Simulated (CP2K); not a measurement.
# NEXAFS of 2-mercaptopyrimidine from linear-response TDDFT, part 3 of 3

Wanted: line positions and strengths at the C K edge of 2-mercaptopyrimidine.

CP2K 2026.2; core excitations of 2-mercaptopyrimidine by linear-response TDDFT with core-valence separation.

So far. Step 6 (GW2X on another functional, C K edge): Against PBEh(45%) in aug-cc-pVDZ, the leading lines move by +3.36 eV (C2, to 286.32), +4.29 eV (C4, to 285.79) and +4.40 eV (C5, to 285.97). The next line of C2 over the strength cut lies 3.70 eV higher, against 3.18. Step 7 (Another basis, C K edge): Against PBEh(45%) in aug-cc-pVDZ, the leading lines move by -0.23 eV (C2, to 282.73), -0.29 eV (C4, to 281.21) and -0.31 eV (C5, to 281.26); the strength of C2's goes from 0.0653 to 0.0684.

## (8) Full TDDFT, C K edge

Level of this step: core excitations by linear-response TDDFT with core-valence separation, all-electron GAPW, PBEh(45%) (CP2K).

Changed: the Tamm–Dancoff approximation dropped. The orbitals of the earlier run with this functional and basis are copied in, so most of the SCF is skipped.

run.inp reads:

```
&GLOBAL
  PROJECT mol
  RUN_TYPE ENERGY
  PRINT_LEVEL LOW
  PREFERRED_DIAG_LIBRARY SCALAPACK
&END GLOBAL
&FORCE_EVAL
  &DFT
    BASIS_SET_FILE_NAME EMSL_BASIS_SETS
    POTENTIAL_FILE_NAME POTENTIAL
    AUTO_BASIS RI_XAS MEDIUM
    CHARGE 0
    &MGRID
      CUTOFF 300
      REL_CUTOFF 50
      NGRIDS 5
    &END MGRID
    &QS
      METHOD GAPW
    &END QS
    &POISSON
      PERIODIC NONE
      PSOLVER WAVELET
    &END POISSON
    &SCF
      SCF_GUESS RESTART
      EPS_SCF 1.0E-07
      MAX_SCF 60
    &END SCF
    &XC
      &XC_FUNCTIONAL
        &HYB_GGA_XC_PBEH
          _BETA 0.45
        &END HYB_GGA_XC_PBEH
      &END XC_FUNCTIONAL
      &HF
        FRACTION 0.45
        &MEMORY
          MAX_MEMORY 4800
        &END MEMORY
      &END HF
    &END XC
    &XAS_TDP
      &DONOR_STATES
        DEFINE_EXCITED BY_INDEX
        ATOM_LIST 2 4 5
        STATE_TYPES 1s 1s 1s
        N_SEARCH 11
        LOCALIZE
      &END DONOR_STATES
      TAMM_DANCOFF F
      N_EXCITED 30
      GRID C 150 200
      &KERNEL
        RI_REGION 3
        &XC_FUNCTIONAL
          &HYB_GGA_XC_PBEH
            _BETA 0.45
          &END HYB_GGA_XC_PBEH
        &END XC_FUNCTIONAL
        &EXACT_EXCHANGE
          FRACTION 0.45
        &END EXACT_EXCHANGE
      &END KERNEL
    &END XAS_TDP
    &LOCALIZE
    &END LOCALIZE
  &END DFT
  &SUBSYS
    &CELL
      ABC 14 14 14
      PERIODIC NONE
    &END CELL
    &TOPOLOGY
      &CENTER_COORDINATES
      &END CENTER_COORDINATES
    &END TOPOLOGY
    &COORD
      S     2.853385   -0.515882   -0.359146
      C     1.124741   -0.241313   -0.155383
      N     0.353799   -1.279592   -0.537815
      C    -0.967822   -1.096734   -0.396189
      C    -1.515751    0.083156    0.109891
      C    -0.611962    1.082713    0.473114
      N     0.717259    0.941991    0.350015
      H     3.192719    0.701739    0.119091
      H    -1.602956   -1.931774   -0.701747
      H    -2.589892    0.218061    0.217905
      H    -0.953518    2.037635    0.880263
    &END COORD
    &KIND S
      BASIS_SET aug-cc-pVDZ
      POTENTIAL ALL
    &END KIND
    &KIND C
      BASIS_SET aug-cc-pVDZ
      POTENTIAL ALL
    &END KIND
    &KIND N
      BASIS_SET aug-cc-pVDZ
      POTENTIAL ALL
    &END KIND
    &KIND H
      BASIS_SET aug-cc-pVDZ
      POTENTIAL ALL
    &END KIND
  &END SUBSYS
&END FORCE_EVAL
```

On the command line:

```console
$ OMP_NUM_THREADS=2 cp2k.psmp -i run.inp -o run.out
```

Numbers of over 12 decimals in the logs are rounded to 6 here.

The log of the run:

```text
 [... SCF ...]
 Total energy:                                              -662.155728
 [...]
  # Start of calculations for donor state of type 1s for atom   4 of kind C
    The following localized MO(s) have been associated with the donor state(s)
    based on the overlap with the components of a minimal STO basis:
                                             Spin   MO index     overlap(sum)
                                                1          6          0.98737
[...]
Mulliken population analysis retricted to the associated MO(s) yields:
                                                  Spin  MO index     charge
                                                     1         4      0.999
    Calculations done:
    First singlet XAS excitation energy (eV):                282.962788
  !===========================================================================!
  !     End of TDDFPT driven X-rays absorption spectroscopy calculations      !
  !===========================================================================!
 ENERGY| Total FORCE_EVAL ( QS ) energy [hartree]           -662.155728
```

The job ended after 36 s (2 threads of Arm Neoverse V2, shared host; peak memory 2.4 GiB).

Against PBEh(45%) in aug-cc-pVDZ, the leading lines stay where they were.

## (9) Another input, C K edge

In this try the input is made faulty on purpose, to show what that does.

run.inp reads:

```
&GLOBAL
  PROJECT mol
  RUN_TYPE ENERGY
  PRINT_LEVEL LOW
  PREFERRED_DIAG_LIBRARY SCALAPACK
&END GLOBAL
&FORCE_EVAL
  &DFT
    BASIS_SET_FILE_NAME EMSL_BASIS_SETS
    POTENTIAL_FILE_NAME POTENTIAL
    AUTO_BASIS RI_XAS MEDIUM
    CHARGE 0
    &MGRID
      CUTOFF 300
      REL_CUTOFF 50
      NGRIDS 5
    &END MGRID
    &QS
      METHOD GAPW
    &END QS
    &POISSON
      PERIODIC NONE
      PSOLVER WAVELET
    &END POISSON
    &SCF
      SCF_GUESS RESTART
      EPS_SCF 1.0E-07
      MAX_SCF 60
    &END SCF
    &XC
      &XC_FUNCTIONAL
        &HYB_GGA_XC_PBEH
          _BETA 0.45
        &END HYB_GGA_XC_PBEH
      &END XC_FUNCTIONAL
      &HF
        FRACTION 0.45
        &MEMORY
          MAX_MEMORY 4800
        &END MEMORY
      &END HF
    &END XC
    &XAS_TDP
      &DONOR_STATES
        DEFINE_EXCITED BY_INDEX
        ATOM_LIST 2 4 5
        STATE_TYPES 1s 1s 1s
        N_SEARCH 11
        LOCALIZE
      &END DONOR_STATES
      TAMM_DANCOFF T
      N_EXCITED 30
      GRID C 150 200
      &KERNEL
        RI_REGION 3
        &XC_FUNCTIONAL
          &HYB_GGA_XC_PBEH
            _BETA 0.45
          &END HYB_GGA_XC_PBEH
        &END XC_FUNCTIONAL
      &END KERNEL
    &END XAS_TDP
    &LOCALIZE
    &END LOCALIZE
  &END DFT
  &SUBSYS
    &CELL
      ABC 14 14 14
      PERIODIC NONE
    &END CELL
    &TOPOLOGY
      &CENTER_COORDINATES
      &END CENTER_COORDINATES
    &END TOPOLOGY
    &COORD
      S     2.853385   -0.515882   -0.359146
      C     1.124741   -0.241313   -0.155383
      N     0.353799   -1.279592   -0.537815
      C    -0.967822   -1.096734   -0.396189
      C    -1.515751    0.083156    0.109891
      C    -0.611962    1.082713    0.473114
      N     0.717259    0.941991    0.350015
      H     3.192719    0.701739    0.119091
      H    -1.602956   -1.931774   -0.701747
      H    -2.589892    0.218061    0.217905
      H    -0.953518    2.037635    0.880263
    &END COORD
    &KIND S
      BASIS_SET aug-cc-pVDZ
      POTENTIAL ALL
    &END KIND
    &KIND C
      BASIS_SET aug-cc-pVDZ
      POTENTIAL ALL
    &END KIND
    &KIND N
      BASIS_SET aug-cc-pVDZ
      POTENTIAL ALL
    &END KIND
    &KIND H
      BASIS_SET aug-cc-pVDZ
      POTENTIAL ALL
    &END KIND
  &END SUBSYS
&END FORCE_EVAL
```

The log of the run:

```text
 [... SCF ...]
 Total energy:                                              -662.155728
 [...]
  # Start of calculations for donor state of type 1s for atom   4 of kind C
    The following localized MO(s) have been associated with the donor state(s)
    based on the overlap with the components of a minimal STO basis:
                                             Spin   MO index     overlap(sum)
                                                1          6          0.98737
[...]
Mulliken population analysis retricted to the associated MO(s) yields:
                                                  Spin  MO index     charge
                                                     1         4      0.999
    Calculations done:
    First singlet XAS excitation energy (eV):                288.299138
  !===========================================================================!
  !     End of TDDFPT driven X-rays absorption spectroscopy calculations      !
  !===========================================================================!
 ENERGY| Total FORCE_EVAL ( QS ) energy [hartree]           -662.155728
```

Elapsed: 36 s, on 2 threads; peak memory 2.4 GiB; 62 s of CPU time.

The input has a fault: exact exchange is left out of the kernel though the ground state has it. Against PBEh(45%) in aug-cc-pVDZ, the leading lines move by +6.13 eV (C2, to 289.09), +5.70 eV (C4, to 287.20) and +4.92 eV (C5, to 286.49); the strength of C2's goes from 0.0653 to 0.0235, so the two may not be the same state. The next line of C2 over the strength cut lies 1.45 eV higher, against 3.18.

Exact exchange in the kernel carries most of the electron–hole attraction. Without it the lines fall back towards bare orbital-energy differences, higher up and mixed.

| atom | energy (eV) | states | strength, one atom |
| --- | --- | --- | --- |
| C2 (bonded to 2 N and S) | 289.09 | 1 | 0.0235 |
|  | 290.54 | 1 | 0.0039 |
|  | 292.74 | 1 | 0.0022 |
|  | 293.43 | 1 | 0.0095 |
| C4 (bonded to C, N and H) | 287.20 | 1 | 0.0123 |
|  | 287.61 | 1 | 0.0085 |
|  | 290.65 | 1 | 0.0029 |
|  | 291.60 | 1 | 0.0016 |
| C5 (bonded to 2 C and H) | 286.49 | 1 | 0.0134 |
|  | 289.42 | 2 | 0.0038 |
|  | 289.68 | 1 | 0.0025 |
|  | 290.28 | 1 | 0.0016 |

## (10) The C K edge level by level

| level | exact exchange (%) | C2 (eV) | C4 (eV) | C5 (eV) |
| --- | --- | --- | --- | --- |
| PBEh(45%) | 45 | 282.96 | 281.50 | 281.57 |
| PBEh(60%) | 60 | 286.74 | 285.36 | 285.69 |
| PBEh(45%) + GW2X | 45 | 287.90 | 287.33 | 287.26 |
| PBEh(60%) + GW2X | 60 | 286.32 | 285.79 | 285.97 |

Leading lines.

## (11) Results

```
C 1s ionisation energy, PBEh(45%) + GW2X  : C2 294.05, C4 293.69 and C5 292.37 eV
C K edge, leading lines, PBEh(45%) + GW2X : C2 287.90 eV, C4 287.33 eV and C5 287.26 eV
```

With GW2X the ionisation energy of C2 follows the functional less (294.05 and 294.34 eV) than the term value does (6.15 and 8.02 eV). At the C K edge the leading line of C2 moves from 283.0 eV (PBEh(45%)) to 286.7 eV (PBEh(60%)); with GW2X it lies at 287.9 eV (PBEh(45%)) and 286.3 eV (PBEh(60%)). At PBEh(45%) + GW2X the leading lines run from C5 (bonded to 2 C and H) to C2 (bonded to 2 N and S) over 0.64 eV. Lines are vertical, at one geometry, with no vibrational structure. GW2X ionisation energies and lines can be off by 1 to 2 eV either way, and a good line position may hide errors that cancel. Atoms with the same bonds but other surroundings in this conformer are left out. These values hold no scalar relativity, about 0.1 eV for C 1s. Rydberg lines, and the discretised continuum above threshold, depend on the basis and the box.

[Banner, clock and machine lines of the logs are left out without a mark of their own.]

[Logs are printed without paths, hosts, clocks, repeated set-up lines and the standing remarks that a program may print on its own settings, such as how far it seeks lower states.]

[Hosts, paths, dates, database ids (printed as entryN), source tags and the programs' standing remarks are cut or masked in the printed files.]
